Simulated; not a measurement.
## Barriers and T(E) in SiC/Cd

Wanted: barrier heights, local density of states and T(E) for SiC/Cd. The semiconductor is SiC zinc blende(111), undoped, with its far face capped by hydrogen, and the metal is Cd hcp(0001), with SiC wurtzite(0001) between them (whole bilayers). After relaxation the nearest pair at the metal is Cd–Si at 3.09 Å, at a slant. The common net has a side of 3.09 Å, which strains the semiconductor by -0.2 %, the layer between by +0.0 % and the metal by +2.0 %, against typed lattice constants near PBE's. The first steps treat the bulk crystals alone.

Main program and level: unnamed code; PBE DFT, plane waves, PAW files, in the first sound run; inputs show where later runs differ.

This is a report of a sequence of runs, with most program output left out.

## Step 1: The structure

Symmetry: R3m, No. 160, trigonal system. The conventional cell has a = 3.090 Å, b = 3.090 Å, c = 7.599 Å, α = 90.00°, β = 90.00°, γ = 120.00°. Nearest to Si lie 4 C at 1.89 to 1.90 Å. C has 4 Si at 1.89 to 1.90 Å nearest. Farther neighbours are not listed.

## Step 2: The strained electrode, 6 atoms, electrode SiC zinc blende(111)

The electrode is held to the junction's net and relaxed along the normal; its spacing is used for the ideal lead layers.

Input file input.yaml:

```yaml
crystal:
  lattice:
    - [3.09, 0.0, 0.0]
    - [-1.545, 2.6760184977, 0.0]
    - [0.0, 0.0, 7.5986039995]
  atoms:
    - { symbol: Si, position: [0.0, 0.0, 0.0] }
    - { symbol: C, position: [0.0, 0.0, 0.25] }
    - { symbol: Si, position: [0.3333333333, 0.6666666667, 0.3333333333] }
    - { symbol: C, position: [0.3333333333, 0.6666666667, 0.5833333333] }
    - { symbol: Si, position: [0.6666666667, 0.3333333333, 0.6666666667] }
    - { symbol: C, position: [0.6666666667, 0.3333333333, 0.9166666667] }
kpoints:
  mp_grid: { grid: [12, 12, 4] }
scf:
  occupations: { method: fermi_dirac, width: 0.1 }
  max_iter: 150
hamiltonian:
  xc: pbe
relax:
  f_tol: 0.01
  max_steps: 40
  cell: { fix: [a, b, angles] }
```

The run is started by

```sh
$ dft run input.yaml --threads 4 --pin off --max-ram 16384MiB --backend cpu --events-out ev --progress --plain --runs-dir out
```

It took 6.7 s on 4 threads of Arm Neoverse V2, shared host; peak memory 0.43 GiB; 24 s of CPU time.

Step by step:

| step | energy less that of the first step (eV) | largest force component (eV/Å) | pressure (GPa) | volume (Å³) |
| --- | --- | --- | --- | --- |
| 1 | 0.0000 | 0.0341 | 0.61 | 62.83 |
| 2 | -0.0003 | 0.0284 | 0.79 | 62.78 |
| 3 | -0.0004 | 0.0097 | 0.88 | 62.75 |
| 4* | -0.0003 | 0.0097 | 0.88 | 62.75 |

Relaxation steps marked * repeat the geometry before them on a plane-wave basis chosen anew for their cell, so energy and pressure can jump there.

Forces are held to the 18 operations that the run works with; a distortion that breaks them can't arise in this run.

| cell as run | before | after | change |
| --- | --- | --- | --- |
| a (Å) | 3.090 | 3.090 | +0.0 % |
| b (Å) | 3.090 | 3.090 | +0.0 % |
| c (Å) | 7.599 | 7.589 | -0.1 % |
| volume (Å³/atom) | 10.47 | 10.46 | -0.1 % |

Final coordinates:

```xyz
6
Lattice="3.0900 0.0000 0.0000 -1.5450 2.6760 0.0000 0.0000 0.0000 7.5890" Properties=species:S:1:pos:R:3 pbc="T T T"
Si    0.0000    0.0000    0.0004
C     0.0000    0.0000    1.8969
Si    0.0000    1.7840    2.5300
C     0.0000    1.7840    4.4265
Si    1.5450    0.8920    5.0597
C     1.5450    0.8920    6.9562
```

Numbers from this step:

| Item | Value |
| --- | --- |
| free energy | -2661.4796 eV |
| Fermi energy | 10.12 eV |
| pressure | 0.8767 GPa |

## Step 3: Layer spacing of the electrode, 2 atoms, electrode Cd hcp(0001)

System of this step: Cd. The structure is hexagonal, space group P6_3/mmc (No. 194). Conventional cell: a = 3.090 Å, b = 3.090 Å, c = 5.621 Å, α = 90.00°, β = 90.00°, γ = 120.00°. Cd has 12 Cd at 3.09 to 3.33 Å nearest.

input.yaml, the sections that differ from step 2:

```yaml
crystal:
  lattice:
    - [3.09, 0.0, 0.0]
    - [-1.545, 2.6760184977, 0.0]
    - [0.0, 0.0, 5.620990099]
  atoms:
    - { symbol: Cd, position: [0.0, 0.0, 0.0] }
    - { symbol: Cd, position: [0.3333333333, 0.6666666667, 0.5] }
kpoints:
  mp_grid: { grid: [12, 12, 6] }
# scf, hamiltonian, relax: as in step 2
```

The job ended after 3.9 s (4 threads; peak memory 0.38 GiB; 14 s of CPU time).

The steps of the relaxation:

| step | energy less that of the first step (eV) | largest force component (eV/Å) | pressure (GPa) | volume (Å³) |
| --- | --- | --- | --- | --- |
| 1 | 0.0000 | 0.0000 | -0.71 | 46.48 |
| 2 | -0.0014 | 0.0000 | -0.97 | 46.84 |
| 3 | -0.0017 | 0.0000 | -1.86 | 48.20 |
| 4 | -0.0027 | 0.0000 | -1.58 | 47.74 |
| 5 | -0.0027 | 0.0000 | -1.52 | 47.64 |
| 6* | -0.0031 | 0.0000 | -1.53 | 47.64 |

Relaxation steps marked * repeat the geometry before them on a plane-wave basis chosen anew for their cell, so energy and pressure can jump there.

Forces are held to the 24 operations that the run works with; a distortion that breaks them can't arise in this run.

| conventional cell, symmetrised | before | after | change |
| --- | --- | --- | --- |
| a (Å) | 3.090 | 3.090 | +0.0 % |
| b (Å) | 3.090 | 3.090 | +0.0 % |
| c (Å) | 5.621 | 5.762 | +2.5 % |
| volume (Å³/atom) | 23.24 | 23.82 | +2.5 % |

The relaxed structure:

```cif
data_structure
_symmetry_space_group_name_H-M 'P 1'
_symmetry_Int_Tables_number 1
_cell_length_a 3.0900
_cell_length_b 3.0900
_cell_length_c 5.7617
_cell_angle_alpha 90.000
_cell_angle_beta 90.000
_cell_angle_gamma 120.000
_cell_volume 47.64
loop_
_atom_site_label
_atom_site_type_symbol
_atom_site_fract_x
_atom_site_fract_y
_atom_site_fract_z
_atom_site_occupancy
Cd1 Cd 0.00000 0.00000 0.00000 1
Cd2 Cd 0.33333 0.66667 0.50000 1
```

Numbers from this step:

- free energy: -16508.9005 eV
- Fermi energy: 12.98 eV
- pressure: -1.527 GPa

## Step 4: Relaxation

System of this step: SiC/Cd. The cell holds 20 atoms: 7 C, 7 Si, 5 Cd and 1 H. Its edges and angles: a = 3.090 Å, b = 3.090 Å, c = 44.981 Å, α = 90.0°, β = 90.0°, γ = 120.0°. Vacuum lies along c.

The bonds at the contact set its dipole, and with it the barrier heights, so the interface is relaxed first in a short slab. The dipole correction removes the field between the unlike outer faces.

Input file input.yaml:

```yaml
crystal:
  lattice:
    - [3.09, 0.0, 0.0]
    - [-1.545, 2.6760184977, 0.0]
    - [0.0, 0.0, 44.9809183588]
  atoms:
    - { symbol: C, position: [0.0, 0.0, 0.177853194] }
    - { symbol: Si, position: [0.33333333, 0.66666667, 0.1919306523] }
    - { symbol: C, position: [0.33333333, 0.66666667, 0.234163027] }
    - { symbol: Si, position: [0.66666667, 0.33333333, 0.2482404852] }
    - { symbol: C, position: [0.66666667, 0.33333333, 0.29047286] }
    - { symbol: Si, position: [0.0, 0.0, 0.3045503182] }
    - { symbol: C, position: [0.0, 0.0, 0.3472350848] }
    - { symbol: Si, position: [0.33333333, 0.66666667, 0.3610989636] }
    - { symbol: C, position: [0.33333333, 0.66666667, 0.4035923156] }
    - { symbol: Si, position: [0.0, 0.0, 0.4174561944] }
    - { symbol: C, position: [0.0, 0.0, 0.4599495465] }
    - { symbol: Si, position: [0.33333333, 0.66666667, 0.4738134253] }
    - { symbol: C, position: [0.33333333, 0.66666667, 0.5163067773] }
    - { symbol: Si, position: [0.0, 0.0, 0.5301706561] }
    - { symbol: Cd, position: [0.33333333, 0.66666667, 0.5722190453] }
    - { symbol: Cd, position: [0.66666667, 0.33333333, 0.6347009855] }
    - { symbol: Cd, position: [0.33333333, 0.66666667, 0.6971829256] }
    - { symbol: Cd, position: [0.66666667, 0.33333333, 0.7596648658] }
    - { symbol: Cd, position: [0.33333333, 0.66666667, 0.822146806] }
    - { symbol: H, position: [0.0, 0.0, 0.1533983798] }
kpoints:
  mp_grid: { grid: [8, 8, 1] }
scf:
  occupations: { method: fermi_dirac, width: 0.1 }
  max_iter: 150
hamiltonian:
  xc: pbe
efield:
  axis: 3
  dipole_correction: true
relax:
  f_tol: 0.04
  max_steps: 60
output:
  forces: true
```

Elapsed: 43 s, on 4 threads; peak memory 1.1 GiB; 2.8 min of CPU time.

Relaxation path:

| step | energy less that of the first step (eV) | largest force component (eV/Å) |
| --- | --- | --- |
| 1 | 0.0000 | 3.4206 |
| 2 | -0.5828 | 1.5515 |
| 3 | -0.8222 | 0.4243 |
| 4 | -0.9118 | 0.1466 |
| 5 | -0.9143 | 0.1964 |
| 6 | -0.9159 | 0.0211 |
| 7 | -0.9159 | 0.0213 |

The run keeps the 6 symmetry operations that it works with, so distortions that break them were not tested.

The atoms that moved most (Å):

| atom | dx | dy | dz | length |
| --- | --- | --- | --- | --- |
| Cd15 | 0.000 | 0.000 | 0.608 | 0.608 |
| Cd16 | 0.000 | 0.000 | 0.365 | 0.365 |
| Cd19 | 0.000 | 0.000 | -0.145 | 0.145 |
| Cd17 | 0.000 | 0.000 | 0.110 | 0.110 |
| Cd18 | 0.000 | 0.000 | -0.103 | 0.103 |
| C7 | 0.000 | 0.000 | -0.083 | 0.083 |
| C9 | 0.000 | 0.000 | -0.077 | 0.077 |
| C11 | 0.000 | 0.000 | -0.072 | 0.072 |

Numbers from this step:

| Quantity | Value |
| --- | --- |
| free energy | -47497.2258 eV |
| Fermi energy | 7.675 eV |

The largest force component on a free atom ends at 0.021 eV/Å. At one or more of this run's solves the program warned of density in the dipole ramp over its bound, where dipole, forces and levels can be off.

## Step 5: The contact's transmission, atomic planes in the barrier 8, gap between the electrodes 12.71 Å

This step: PBE DFT, plane waves, PAW files; ballistic transmission by layer matching between semi-infinite leads.

System of this step: SiC/Cd. The cell holds 35 atoms: 11 C, 11 Si, 12 Cd and 1 H. Its edges and angles: a = 3.090 Å, b = 3.090 Å, c = 74.669 Å, α = 90.0°, β = 90.0°, γ = 120.0°. Regions: left electrode, 14 atoms (7 C and 7 Si); barrier, 8 atoms (4 C and 4 Si); right electrode, 12 atoms (12 Cd). Vacuum lies along c.

The semiconductor is one lead and the metal the other. The lead's open channels mark its band edges against the Fermi level.

Input file input.yaml:

```yaml
crystal:
  lattice:
    - [3.09, 0.0, 0.0]
    - [-1.545, 2.6760184977, 0.0]
    - [0.0, 0.0, 74.6686848955]
  atoms:
    - { symbol: C, position: [0.66666667, 0.33333333, 0.1084792107] }
    - { symbol: Si, position: [0.0, 0.0, 0.1169587466] }
    - { symbol: C, position: [0.0, 0.0, 0.1423577166] }
    - { symbol: Si, position: [0.33333333, 0.66666667, 0.1508372525] }
    - { symbol: C, position: [0.33333333, 0.66666667, 0.1762362226] }
    - { symbol: Si, position: [0.66666667, 0.33333333, 0.1847157585] }
    - { symbol: C, position: [0.66666667, 0.33333333, 0.2101147286] }
    - { symbol: Si, position: [0.0, 0.0, 0.2185942645] }
[... 23 atom lines left out ...]
    - { symbol: Cd, position: [0.66666667, 0.33333333, 0.8290894887] }
    - { symbol: Cd, position: [0.33333333, 0.66666667, 0.8676710114] }
    - { symbol: Cd, position: [0.66666667, 0.33333333, 0.906252534] }
    - { symbol: H, position: [0.66666667, 0.33333333, 0.093747466] }
kpoints:
  mp_grid: { grid: [12, 12, 1] }
scf:
  occupations: { method: fermi_dirac, width: 0.1 }
  max_iter: 150
hamiltonian:
  xc: pbe
efield:
  axis: 3
  dipole_correction: true
output:
  transmission:
    kmesh: [18, 18]
    e_range: [-2.5, 2.5]
    de: 0.05
    leads: [[5, 7], [28, 30]]
  dos: { projected: true, e_range: [-6, 5], de: 0.05 }
  write_potential: true
  write_density: true
  volumetric_format: npy
  elf: true
```

Elapsed: 3.4 min, on 4 threads; peak memory 4 GiB; 13 min of CPU time.

Numbers from this step:

| Item | Value |
| --- | --- |
| free energy | -108827.0187 eV |
| Fermi energy | 9.535 eV |
| level to which the leads are filled | 0 eV from the Fermi level |
| transmission at the Fermi level (a spin, zone mean) | 7.18e-4 |
| channels of the lower lead | 0.009259 |
| channels of the upper lead | 0.7191 |
| potential step in the lower lead | 49.3 meV |
| potential step in the upper lead | 13.8 meV |

One spin. The transmission, zone mean by energy, zero at the Fermi level:

| energy (eV) | transmission, zone mean |
| --- | --- |
| -2.50 | 0.122 |
| -2.35 | 0.0664 |
| -2.25 | 0.0741 |
| -2.10 | 0.0627 |
| -1.95 | 0.0473 |
| -1.80 | 0.0553 |
| -1.70 | 0.0370 |
| -1.55 | 0.0184 |
| -1.40 | 0 |
| -1.30 | 0 |
| -1.15 | 0 |
| -1.00 | 0 |
| -0.90 | 0 |
| -0.75 | 0 |
| -0.60 | 0 |
| -0.45 | 0 |
| -0.35 | 0 |
| -0.20 | 0 |
| -0.05 | 0 |
| 0.00 | 7.2e-4 |
| 0.05 | 9.4e-4 |
| 0.20 | 0.00571 |
| 0.35 | 0.00837 |
| 0.45 | 0.00920 |
| 0.60 | 0.0281 |
| 0.75 | 0.0233 |
| 0.90 | 0.0208 |
| 1.00 | 0.0201 |
| 1.15 | 0.0264 |
| 1.30 | 0.0309 |
| 1.40 | 0.0355 |
| 1.55 | 0.0473 |
| 1.70 | 0.104 |
| 1.80 | 0.118 |
| 1.95 | 0.171 |
| 2.10 | 0.188 |
| 2.25 | 0.245 |
| 2.35 | 0.257 |
| 2.50 | 0.265 |

One spin. Table of open channels, zone mean by energy, zero at the Fermi level:

| energy (eV) | lower lead | upper lead |
| --- | --- | --- |
| -2.50 | 1.13 | 0.725 |
| -2.35 | 0.935 | 0.725 |
| -2.25 | 0.75 | 0.744 |
| -2.10 | 0.620 | 0.790 |
| -1.95 | 0.472 | 0.753 |
| -1.80 | 0.324 | 0.781 |
| -1.70 | 0.287 | 0.818 |
| -1.55 | 0.157 | 0.799 |
| -1.40 | 0 | 0.762 |
| -1.30 | 0 | 0.744 |
| -1.15 | 0 | 0.836 |
| -1.00 | 0 | 0.744 |
| -0.90 | 0 | 0.707 |
| -0.75 | 0 | 0.744 |
| -0.60 | 0 | 0.762 |
| -0.45 | 0 | 0.651 |
| -0.35 | 0 | 0.614 |
| -0.20 | 0 | 0.651 |
| -0.05 | 0 | 0.719 |
| 0.00 | 0.00926 | 0.719 |
| 0.05 | 0.00926 | 0.793 |
| 0.20 | 0.0648 | 0.904 |
| 0.35 | 0.0648 | 0.941 |
| 0.45 | 0.120 | 0.910 |
| 0.60 | 0.139 | 0.892 |
| 0.75 | 0.176 | 1.00 |
| 0.90 | 0.213 | 1.11 |
| 1.00 | 0.213 | 1.05 |
| 1.15 | 0.306 | 1.11 |
| 1.30 | 0.343 | 1.13 |
| 1.40 | 0.343 | 1.17 |
| 1.55 | 0.361 | 1.21 |
| 1.70 | 0.472 | 1.24 |
| 1.80 | 0.528 | 1.27 |
| 1.95 | 0.602 | 1.27 |
| 2.10 | 0.602 | 1.18 |
| 2.25 | 0.639 | 1.29 |
| 2.35 | 0.676 | 1.33 |
| 2.50 | 0.843 | 1.38 |

Transmission over k1 and k2. At 0.0000 eV from the Fermi level.

Ten even steps from '0' (0.0000) to '9' (0.0775):
```
000000000000000000
000000000000000000
000000000000000000
000000000000000000
000000000000000000
000000000000000000
000000000000000000
000000000000000000
900000000000000000
000000000000000000
000000000000000000
000000000000000000
000000000000000000
000000000000000000
000000000000000000
000000000000000000
000000000000000000
900000000900000000
```
Columns: k1 (b1) from -0.5 to 0.444; rows upwards: k2 (b2) from -0.5 to 0.444.

Projected DOS an atom over height of the atomic layer and energy from the Fermi level. Layers: H C Si C Si C Si C Si C Si C Si C Si C Si C Si C Si C Si Cd Cd Cd Cd Cd Cd Cd Cd Cd Cd Cd Cd; projections on atoms miss part of the total, and the computed bands can run out at the top of the range; a column is the mean of 3 neighbouring layers, the last of those left over.

Ten even steps from '_' (0.000 states/eV) to '@' (0.707 states/eV), each cell a mean:
```
----==--==--==::________
----++==++--==::________
--====--==--++--________
::--======------________
::::::::::----::________
........::::--::........
__............::........
____..__..____::::....::
______________::::::::::
______________--::::::::
______________::........
______________::....::::
______________::::::::::
::--::--..::..::::------
--**==++--==::==--------
==%%++##++##==++------==
==@@++%%**@@**++----==--
==%%**%%**@@##**----::--
==%%##%%**%%**++::--::--
==##++##****++++::------
==**++**++**++++--::::::
======++==++====::::::::
```
Columns: height of the atomic layer (Å) from 7.94 to 66.2 (not evenly spaced); rows upwards: energy from the Fermi level (eV) from -6 to 5.

Electrostatic potential energy in the ca plane at fractional y = 0.333, with atoms of C and Si and Cd and H within 0.2 Å of it. With pseudopotentials it is smooth inside the atoms' cores, unlike the true potential.

Ten even steps from '0' (-14 eV) to '9' (12 eV), each cell a mean:
```
99988889998888999888899987889963114799878899
99999999999999999999999999999830000589999999
99999999999999999999999999999720000489999999
99999999999999999999999999999840000589999999
99987789998778999878899987789974124899877899
98765678976567997656789864478998778998644689
88754578875457887545789853368999999998533689
99865679986667998666799864579998678998645789
```
Columns run along c (16.0 Å, from fractional 0.37 to 0.58 of the cell; values clipped at the 3rd and 97th percentile), rows up along a (3.1 Å). Atoms in or near the plane, at fractional coordinates: Cd at (0.52, 0.67).

ELF in the ca plane at fractional y = 0.333, with atoms of C and Si and Cd and H within 0.2 Å of it. It is the smooth field of the valence electrons, not physical close to the nuclei.

Values in units of 1e-1, 5 rows by 16 columns, each cell a mean:
```
0.0 0.0 0.0 0.0 0.0 1.6 7.5 7.3 7.7 2.8 2.6 2.9 2.3 5.7 4.9 7.1
0.0 0.0 0.0 0.0 0.0 3.4 9.7 8.4 3.9 2.3 0.4 0.7 1.4 2.5 5.9 4.8
0.0 0.0 0.0 0.0 0.0 1.6 7.6 7.3 7.6 2.7 2.5 2.8 2.4 5.6 4.9 7.0
0.0 0.0 0.0 0.0 0.0 0.1 0.9 2.5 5.9 3.5 7.0 6.6 3.9 7.0 2.9 4.1
0.0 0.0 0.0 0.0 0.0 0.1 0.7 2.3 5.8 3.5 7.1 6.7 3.9 7.0 2.8 3.9
```
Columns run along c (16.0 Å, from fractional 0.00 to 0.21 of the cell), rows up along a (3.1 Å). Atoms in or near the plane, at fractional coordinates: C at (0.11, 0.67), Si at (0.18, 0.67), C at (0.21, 0.67), H at (0.09, 0.67).

Valence density in the ca plane at fractional y = 0.333, with atoms of C and Si and Cd and H within 0.2 Å of it. It is the smooth field of the valence electrons, not physical close to the nuclei.

Values in e/Å³, 5 rows by 16 columns, each cell a mean:
```
 0  0  0  0  0  0  0  0  0  0  0  3  3  0  0  0
 0  0  0  0  0  0  0  0  0  0  0 11  9  0  0  0
 0  0  0  0  0  0  0  0  0  0  0  3  3  0  0  0
 0  1  0  1  0  0  1  0  0  1  0  0  0  0  1  0
 0  1  0  1  0  0  1  0  0  1  0  0  0  0  1  0
```
Columns run along c (16.0 Å, from fractional 0.37 to 0.58 of the cell), rows up along a (3.1 Å). Atoms in or near the plane, at fractional coordinates: Cd at (0.52, 0.67).

The semiconductor's channels close between -1.45 and +0.00 eV. In the worse lead the potential repeats within 49 meV, which the program flags as too much for a lead, so a field runs through the lead, as a polar stacking gives, or the lead is short. At one or more of this run's solves the program warned of density in the dipole ramp over its bound, where dipole, forces and levels can be off.

[end of part 1 of 2]

[Logs are printed without paths, hosts, clocks, repeated set-up lines and the standing remarks that a program may print on its own settings, such as how far it seeks lower states.]

[Hosts, paths, dates, database ids (printed as entryN), source tags and the programs' standing remarks are cut or masked in the printed files.]
